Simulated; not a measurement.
## TiTe2 monolayer (2H): phonon inputs changed

Wanted: the effect of changed and faulty phonon settings on TiTe2 monolayer (2H).

Method: DFT LDA, scalar-relativistic, plane waves, PAW; PAW set soft_1.

## Step 1: Set-up

The cell holds 3 atoms: 1 Ti and 2 Te. Its edges and angles: a = 3.610 Å, b = 3.610 Å, c = 31.000 Å, α = 90.0°, β = 90.0°, γ = 120.0°. It derives from TiTe2. Vacuum lies along c.

## Step 2: Modes at Γ

The cell comes from relaxations at this level that are not shown. The zone centre comes first: it holds the modes that light can see, as far as symmetry allows. No field response is asked, since the mesh shows no gap.

input.yaml

```yaml
crystal:
  lattice:
    - [3.60951161, 0.0, 0.0]
    - [-1.804755805, 3.1259287495, 0.0]
    - [0.0, 0.0, 31.0]
  atoms:
    - { symbol: Ti, position: [0.3333333333, 0.6666666667, 0.3225806452] }
    - { symbol: Te, position: [0.6666666667, 0.3333333333, 0.3800517037] }
    - { symbol: Te, position: [0.6666666667, 0.3333333333, 0.2651095866] }
  periodic: [true, true, false]
kpoints:
  mp_grid: { grid: [18, 18, 1] }
hamiltonian:
  xc: lda
  pseudopotentials: { kind: paw, paw: { folder: soft_1 }, xc_functional: pbe }
scf:
  occupations: { method: methfessel_paxton, width: 0.2 }
output:
  eigenvalues: true
phonons:
  method: dfpt
```

Command:

```
$ dft run input.yaml --threads 4 --pin off --max-ram 16384MiB --backend cpu --events-out ev --progress --plain --runs-dir out
```

Numbers of over 12 decimals in the logs are rounded to 6 here.

The program printed:

```text
Warning: crystal.symmetry: narrowed to the stabiliser of the run's FFT grids — unitary ops 12 → 6. A phonons.method: dfpt run fills in the rows of the dynamical matrix that it does not solve by its symmetry operations, which is exact only for operations that map its FFT grids onto themselves: filled in by any other, the frequencies could depend on the order in which like atoms are typed, or, by more than the grids' own error, on where the crystal sits among the grids' points. Excluded: 6 operations. The run can therefore solve more perturbations, solve them on more k-points, or both, and cost more. [rest of the remark cut]
Engine: dft, aarch64-unknown-linux-gnu
Pseudopotentials: kind: paw
Pseudopotential: Ti, paw, valence charge 12, recommended cutoff 420 eV (normal), soft_1/Ti.paw
Pseudopotential: Te, paw, valence charge 16, recommended cutoff 420 eV (normal), soft_1/Te.paw
Functional definition: SPW92
  exchange = slater_x
  correlation = pw_c
Crystal: 3 atoms, lattice volume = 349.775 Å³
Basis set: ecut = 420 eV, 6715 PW (Γ), exchange–correlation on 50×50×432 points (8 copies of the dense FFT grid, shifted against one another)
Bands: 27, of which v1, the nominal top of the filled ones, is band 22 counted from 1 (21 counted from 0)
Symmetry: 12 space group operations
k-points: 91 of 324 (irreducible under 2 space group operations, time reversal used)
Non-local potential: Ti, projectors of the file, l = 0: 3, l = 1: 2, l = 2: 3, l = 3: 1
Non-local potential: Te, projectors of the file, l = 0: 2, l = 1: 2, l = 2: 2, l = 3: 1
PAW form: soft (Blöchl's): semilocal exchange-correlation on the pseudo side does not see the compensation charge
PAW frozen core: Ti, regenerated for the run's functional, and the local potential with it (the file was generated under x = pbe(κ = 0.804, μ = 0.219515), c = pbe(β = 0.066725))
PAW frozen core: Te, regenerated for the run's functional, and the local potential with it (the file was generated under x = pbe(κ = 0.804, μ = 0.219515), c = pbe(β = 0.066725))
PAW one-centre angular grid: Ti, 590 points (default); XC on 64 Gauss nodes
PAW one-centre angular grid: Te, 590 points (default); XC on 64 Gauss nodes
Initial density: superposition of atomic densities (neutral atoms: chi_scale 0, normalization atom)
Initial wavefunctions: pseudopotential atomic-orbital guess
Functional: x = slater, c = lda
SCF iter   1: F=—  HF=-16106.950516 eV  |F-HF|=—  |Δ(HF+E_count)|=         —  Δρ=1.49e-2  dr2=2.50e0  ethr=3.10e-3  ⟨swp⟩=14.1  Hψ=17628  notcnv=0
preconditioner: auto → LDOS  [metal: Δε(μ)=0.018 eV  Ē_g=6.390 eV  σ=0.200 eV  W_gap=0.08  n_scr=18 (ndim 8)  ℏωp=7.9 eV  f_vac=0.744  D(μ)=1.66/eV (n_scr^D=8)  β→1.0]
SCF iter   2: F=—  HF=-16107.007144 eV  |F-HF|=—  |Δ(HF+E_count)|=   5.66e-2  S|Δr|=    0.00e0  Δρ=1.35e-2  dr2=3.70e0  ethr=3.10e-3  ⟨swp⟩=4.4  Hψ=6670  notcnv=0
SCF iter   3: F=—  HF=-16106.455729 eV  |F-HF|=—  |Δ(HF+E_count)|=   5.51e-1  S|Δr|=    0.00e0  Δρ=2.57e-3  dr2=6.88e-2  ethr=3.10e-3  ⟨swp⟩=4.0  Hψ=5722  notcnv=0
SCF iter   4: F=—  HF=-16106.445065 eV  |F-HF|=—  |Δ(HF+E_count)|=   1.07e-2  S|Δr|=    0.00e0  Δρ=9.43e-4  dr2=4.23e-3  ethr=1.56e-4  ⟨swp⟩=2.4  Hψ=3994  notcnv=0
SCF iter   5: F=—  HF=-16106.444394 eV  |F-HF|=—  |Δ(HF+E_count)|=   6.71e-4  S|Δr|=    0.00e0  Δρ=2.73e-4  dr2=2.75e-4  ethr=9.62e-6  ⟨swp⟩=3.9  Hψ=6193  notcnv=0
SCF iter   6: F=—  HF=-16106.444377 eV  |F-HF|=—  |Δ(HF+E_count)|=   1.76e-5  S|Δr|=    0.00e0  Δρ=7.95e-5  dr2=2.26e-5  ethr=6.24e-7  ⟨swp⟩=3.2  Hψ=5569  notcnv=0
SCF iter   7: F=—  HF=-16106.444385 eV  |F-HF|=—  |Δ(HF+E_count)|=   8.28e-6  S|Δr|=    0.00e0  Δρ=2.62e-5  dr2=3.51e-6  ethr=5.15e-8  ⟨swp⟩=3.4  Hψ=5179  notcnv=0
SCF iter   8: F=—  HF=-16106.444450 eV  |F-HF|=—  |Δ(HF+E_count)|=   6.46e-5  S|Δr|=    0.00e0  Δρ=3.89e-6  dr2=6.85e-8  ethr=7.99e-9  ⟨swp⟩=3.5  Hψ=5375  notcnv=0
SCF iter   9: F=—  HF=-16106.444450 eV  |F-HF|=—  |Δ(HF+E_count)|=   7.07e-8  S|Δr|=    0.00e0  Δρ=7.82e-7  dr2=3.46e-9  ethr=1.56e-10  ⟨swp⟩=3.5  Hψ=5841  notcnv=0
SCF iter  10: F=—  HF=-16106.444450 eV  |F-HF|=—  |Δ(HF+E_count)|=   2.09e-8  S|Δr|=    0.00e0  Δρ=1.33e-7  dr2=9.94e-11  ethr=7.87e-12  ⟨swp⟩=3.5  Hψ=5344  notcnv=0
SCF iter  11: F=-16106.444450 eV  HF=-16106.444450 eV  |F-HF|=5.46e-12  |Δ(HF+E_count)|=   2.42e-9  S|Δr|=    0.00e0  Δρ=2.55e-8  dr2=1.97e-12  ethr=1.00e-12  ⟨swp⟩=15.7  Hψ=19560  notcnv=0
SCF 1 converged in 11 iterations: F = -16106.444450 eV  dr2 = 1.97e-12
  greatest PAW one-centre occupation: 0.999 electrons in one spin orbital (limit 2), on the Te atom at site 1 (counted from 0), in its partial waves of l = 2
DFPT response loops at Γ: preconditioner auto → none (partly filled bands, converged f_vac=0.749); β = 0.50; Broyden in place of MSR1
SCF converged after 11 iterations
Stability not checked: this state was not tested for a lower state beside it, because cold or Methfessel-Paxton smearing, or corrected tetrahedra, fill the levels in a way that the test cannot read (fill_not_monotonic; see scf.lower_state_search)
Free energy (F): -16106.444450 eV
Harris-Foulkes:  -16106.444450 eV  (|F-HF|=5.46e-12)
Internal energy: -16106.449300 eV  (E = F + TS)
E sigma→0 (E₀):  -16106.445662 eV
Entropy (-TS):   0.004850 eV (1.617 meV/atom)
Fermi energy:    -5.375104 eV
--- Per-component energies (eV) ---
  E_band       = -1335.365223
  E_kinetic    = 629.373511
  E_local      = -95716.120513  (includes V_loc(G=0)·N_el)
  E_nonlocal   = 209.785458
  E_hartree    = 47433.371519
  E_xc         = -359.527114
  E_vxc        = -350.738070  (∫ρ·V_xc dr)
  E_paw        = -10033.192633  (= ΣΔE_a)
  E_vpaw       = -974.408518  (= ΣTr[D̂ρ^β])
  E_aug_tail   = 0.000050  (compensation charges beyond the density's cutoff)
  E_ewald      = 41728.177186
  E_core_change = 1.683235  (= ΣΔE_core)
  E_smearing   = 0.004850  (= −TS)
  E_closure    = 0.000000  (closes the sum)
  Σ components = -16106.444450   (vs F -16106.444450, Δ=0.00e0)
--- Band table (eV; the first three rows and the last of 91) ---
  k-point 0: bands = [... 18 lower, -6.0916, -6.0916, -5.2959, -5.2959, -4.7522, -2.2765, -2.2765, -2.1329, ... 1 higher]
  k-point 1: bands = [... 18 lower, -6.2122, -6.0738, -5.3542, -5.3523, -4.7577, -2.4484, -2.3582, -2.2468, ... 1 higher]
  k-point 2: bands = [... 18 lower, -6.5597, -6.0229, -5.5465, -5.5127, -4.7855, -2.7975, -2.7803, -2.4224, ... 1 higher]
  k-point 90: bands = [... 18 lower, -8.0816, -7.5893, -7.5121, -6.1670, -4.8495, -3.5203, -3.3547, -2.9513, ... 1 higher]
--- Phonons (Γ-DFPT): 6 representative perturbations + reference, on 91 of 324 k-points (Σ response iterations 30) ---
  ASR residual: 7.228e-5 → 0.000e0 eV/Å²; symmetrization residual: 4.351e-5 eV/Å²
  The last average, over the group as it would stand without the narrowing to the FFT grids, took up to 6.037e-6 eV/Å² of the zone centre's force constants
  ASR residual per site (eV/Å²): 7.23e-5 4.55e-5 4.77e-5
  Γ frequencies (cm⁻¹): 0.00 0.00 0.00 63.93 63.93 115.58 115.58 151.13 261.03
  non-analytic LO–TO correction: not included (Born effective charges unavailable; polar crystals: no LO–TO splitting at Γ)
```

The job ended after 3.6 min (4 threads of Arm Neoverse V1, shared host; peak memory 2.6 GiB).

This step gave:

| Quantity | Value |
| --- | --- |
| gap on the k-mesh | 0 eV |
| sum-rule residual before enforcement | 7.23e-5 eV/Å² |
| point group | -6m2 |
| area per atom | 3.761 Å² |
| highest optical mode at the zone centre (no LO-TO term) | 261.0 cm⁻¹ |
| lowest optical zone-centre mode | 63.93 cm⁻¹ |

Patterns of degenerate modes are one choice out of their space. The modes at Γ (shares of kinetic energy by element, %):

```csv
mode,frequency (cm⁻¹),symmetry,Ti %,Te %
1,0.0,acoustic,16,84
2,0.0,acoustic,16,84
3,0.0,acoustic,16,84
4,63.9,E'',0,100
5,63.9,E'',0,100
6,115.6,E',84,16
7,115.6,E',84,16
8,151.1,A1',0,100
9,261.0,A2'',84,16
```

Displacements in mode 5 (63.9 cm⁻¹), the largest set to 1:
```
Ti1  0.00  0.00  0.00
Te2  1.00 -0.33  0.00
Te3 -1.00  0.33  0.00
```

Displacements in mode 9 (261.0 cm⁻¹), the largest set to 1:
```
Ti1  0.00  0.00  1.00
Te2  0.00  0.00 -0.19
Te3  0.00  0.00 -0.19
```

Before it was imposed, the acoustic sum rule was missed by 7.2e-5 eV/Å². Small misses are needed for a sound result but don't prove that mesh and cutoff are converged. The lowest optical mode is real, 63.9 cm⁻¹.

## Step 3: Response at finite wavevector

Stability and thermal properties need the whole zone. Linear response on a 4×4×1 q mesh gives force constants as far as a supercell of that size would.

Edit input.yaml of step 2 so:

```diff
@@ -11,3 +11,3 @@
 kpoints:
-  mp_grid: { grid: [18, 18, 1] }
+  mp_grid: { grid: [20, 20, 1] }
 hamiltonian:
@@ -21 +21,10 @@
   method: dfpt
+  qmesh: [4, 4, 1]
+  temperatures: { t_max: 1000, t_step: 50 }
+  qpath:
+    path:
+      - [0.0, 0.0, 0.0]
+      - [0.5, 0.0, 0.0]
+      - [0.33333333, 0.33333333, 0.0]
+      - [0.0, 0.0, 0.0]
+    npoints: 10
```

The program printed:

```text
[...]
Crystal: 3 atoms, lattice volume = 349.775 Å³
Basis set: ecut = 420 eV, 6715 PW (Γ), exchange–correlation on 50×50×432 points (8 copies of the dense FFT grid, shifted against one another)
Bands: 27, of which v1, the nominal top of the filled ones, is band 22 counted from 1 (21 counted from 0)
Symmetry: 12 space group operations
k-points: 44 of 400 (irreducible under 6 space group operations, time reversal used)
[...]
SCF iter   1: F=—  HF=-16106.951093 eV  |F-HF|=—  |Δ(HF+E_count)|=         —  Δρ=1.49e-2  dr2=2.50e0  ethr=3.10e-3  ⟨swp⟩=14.0  Hψ=8455  notcnv=0
[...]
SCF iter  11: F=-16106.444500 eV  HF=-16106.444500 eV  |F-HF|=1.13e-10  |Δ(HF+E_count)|=   1.87e-9  S|Δr|=    0.00e0  Δρ=2.16e-8  dr2=9.37e-13  ethr=1.00e-12  ⟨swp⟩=15.5  Hψ=9132  notcnv=0
SCF 1 converged in 11 iterations: F = -16106.444500 eV  dr2 = 9.37e-13
[...]
phonons: the bands overlap, so this run is a metal and interpolates without the dipole-dipole term. If the crystal is really an insulator or semiconductor, its LO-TO splitting is missing
NSCF: frozen V_eff on 44 k-points
[...]
DFPT response loops at q = (0, 0, 0) (fractional): preconditioner auto → none (partly filled bands, converged f_vac=0.749); β = 0.50; Broyden in place of MSR1
[...]
SCF converged after 11 iterations
[...]
Free energy (F): -16106.444500 eV
[...]
Internal energy: -16106.448824 eV  (E = F + TS)
E sigma→0 (E₀):  -16106.445581 eV
Entropy (-TS):   0.004324 eV (1.441 meV/atom)
Fermi energy:    -5.371549 eV
[...]
--- Band table (eV; the first three rows and the last of 44) ---
  k-point 0: bands = [... 18 lower, -6.0913, -6.0913, -5.2954, -5.2954, -4.7516, -2.2764, -2.2764, -2.1328, ... 1 higher]
  k-point 1: bands = [... 18 lower, -6.1892, -6.0769, -5.3430, -5.3408, -4.7559, -2.4186, -2.3199, -2.2521, ... 1 higher]
  k-point 2: bands = [... 18 lower, -6.4735, -6.0352, -5.4946, -5.4743, -4.7763, -2.7161, -2.7080, -2.3729, ... 1 higher]
  k-point 43: bands = [... 18 lower, -8.7257, -8.0187, -7.8540, -6.2340, -4.5978, -3.7610, -3.0558, -2.9064, ... 1 higher]
--- Phonons (Γ-DFPT): 6 representative perturbations + reference (Σ response iterations 25) ---
  ASR residual: 4.838e-5 → 0.000e0 eV/Å²; symmetrization residual: 1.555e-5 eV/Å²
[...]
ASR residual per site (eV/Å²): 2.25e-5 4.84e-5 4.10e-5
  Γ frequencies (cm⁻¹): 0.00 0.00 0.00 63.88 63.88 117.24 117.24 151.12 261.05
--- Phonons (arbitrary-q DFPT): 4 irreducible q on the 4×4×1 mesh ---
  q = [0.0000, 0.0000, 0.0000] (star 1, of the zone-centre solve; hermiticity 3.08e-6, symmetrization 6.03e-12, taken by the last average 2.64e-7): -0.00 -0.00 0.00 63.88 63.88 117.24 117.24 151.12 261.05
  q = [0.0000, 0.2500, 0.0000] (star 6, 9 solved perturbations on 210 of 400 k-point pairs; hermiticity 7.23e-6, symmetrization 5.29e-10, taken by the last average 1.74e-6): 28.47 53.47 73.77 90.14 97.31 137.24 193.52 222.51 245.82
[...]
q = [0.2500, 0.2500, 0.0000] (star 6, 6 solved perturbations in 1830 linear systems a pass and spin channel, the states on 400 of 400 k-point pairs; hermiticity 5.28e-6, symmetrization 3.56e-10, taken by the last average 4.73e-7): 54.40 88.99 105.24 106.84 114.08 130.95 184.04 215.44 272.13
  sum rule: each row above includes the acoustic sum rule's correction from the zone centre's row sums; it moved no ω² by more than (0.36 cm⁻¹)²
  mesh force constants: q→R imaginary residual 2.95e-18; ASR residual 4.838e-5 → 0.000e0 eV/Å²; symmetrization residual 8.882e-15 eV/Å²
  interpolated dispersion: 31 rows × 9 modes
  density of states and harmonic sums: on the 20×20×1 q-mesh, interpolated from the force constants of a 4×4×1 supercell (no non-analytic term)
  largest difference from the sums on the solved wave vectors: F 6.04e-2 eV, S 7.59e-5 and C_V 1.55e-5 eV/K
  zero-point energy: 0.073578 eV/cell   skipped modes (ω ≤ 0): 3   left out of the sums: 8.33e-4 of the cell's modes: C_V's classical limit lies that fraction below 3 k_B per atom; for a crystal, a wire or a layer, F and S can be off by more, and a phonons.interpolated_qmesh denser along its periods is the remedy for the sampling
```

It took 25 min on 4 threads; peak memory 7 GiB; 1.6 h of CPU time.

Numbers from this step:

* sum-rule residual before enforcement: 4.84e-5 eV/Å²
* lowest frequency on the path: 0 cm⁻¹
* highest frequency on the path or at a solved wavevector: 277.9 cm⁻¹
* mean frequency: 132 cm⁻¹
* highest optical mode at the zone centre (no LO-TO term): 261.1 cm⁻¹
* lowest optical zone-centre mode: 63.88 cm⁻¹
* lowest mode on the q mesh (acoustic modes at Γ apart): 28.47 cm⁻¹
* zero-point energy per atom: 24.53 meV
* heat capacity at 300 K: 23.91 J/(mol atoms K)
* vibrational entropy at 300 K: 41.02 J/(mol atoms K)

Frequencies (cm⁻¹) solved at each irreducible wavevector; negative means imaginary. Frequencies by wavevector, by row:

```csv
q in reciprocal lattice units,star,mode 1,mode 2,mode 3,mode 4,mode 5,mode 6,mode 7,mode 8,mode 9
0 0 0,1,0,0,0,63.9,63.9,117.2,117.2,151.1,261.1
0 0.25 0,6,28.5,53.5,73.8,90.1,97.3,137.2,193.5,222.5,245.8
0 -0.5 0,3,61.5,76.4,77.8,114.5,116.9,136.7,165.6,200.9,277.9
0.25 0.25 0,6,54.4,89,105.2,106.8,114.1,130.9,184,215.4,272.1
```

Symmetry leaves 4 wavevectors to solve. The lowest mode among them, the acoustic zeros apart, lies at q = (0, 0.25, 0) and is real, 28.5 cm⁻¹.

(Continued in part 2 of 2.)

[Logs are printed without paths, hosts, clocks, repeated set-up lines and the standing remarks that a program may print on its own settings, such as how far it seeks lower states.]

[Hosts, paths, dates, database ids (printed as entryN), source tags and the programs' standing remarks are cut or masked in the printed files.]
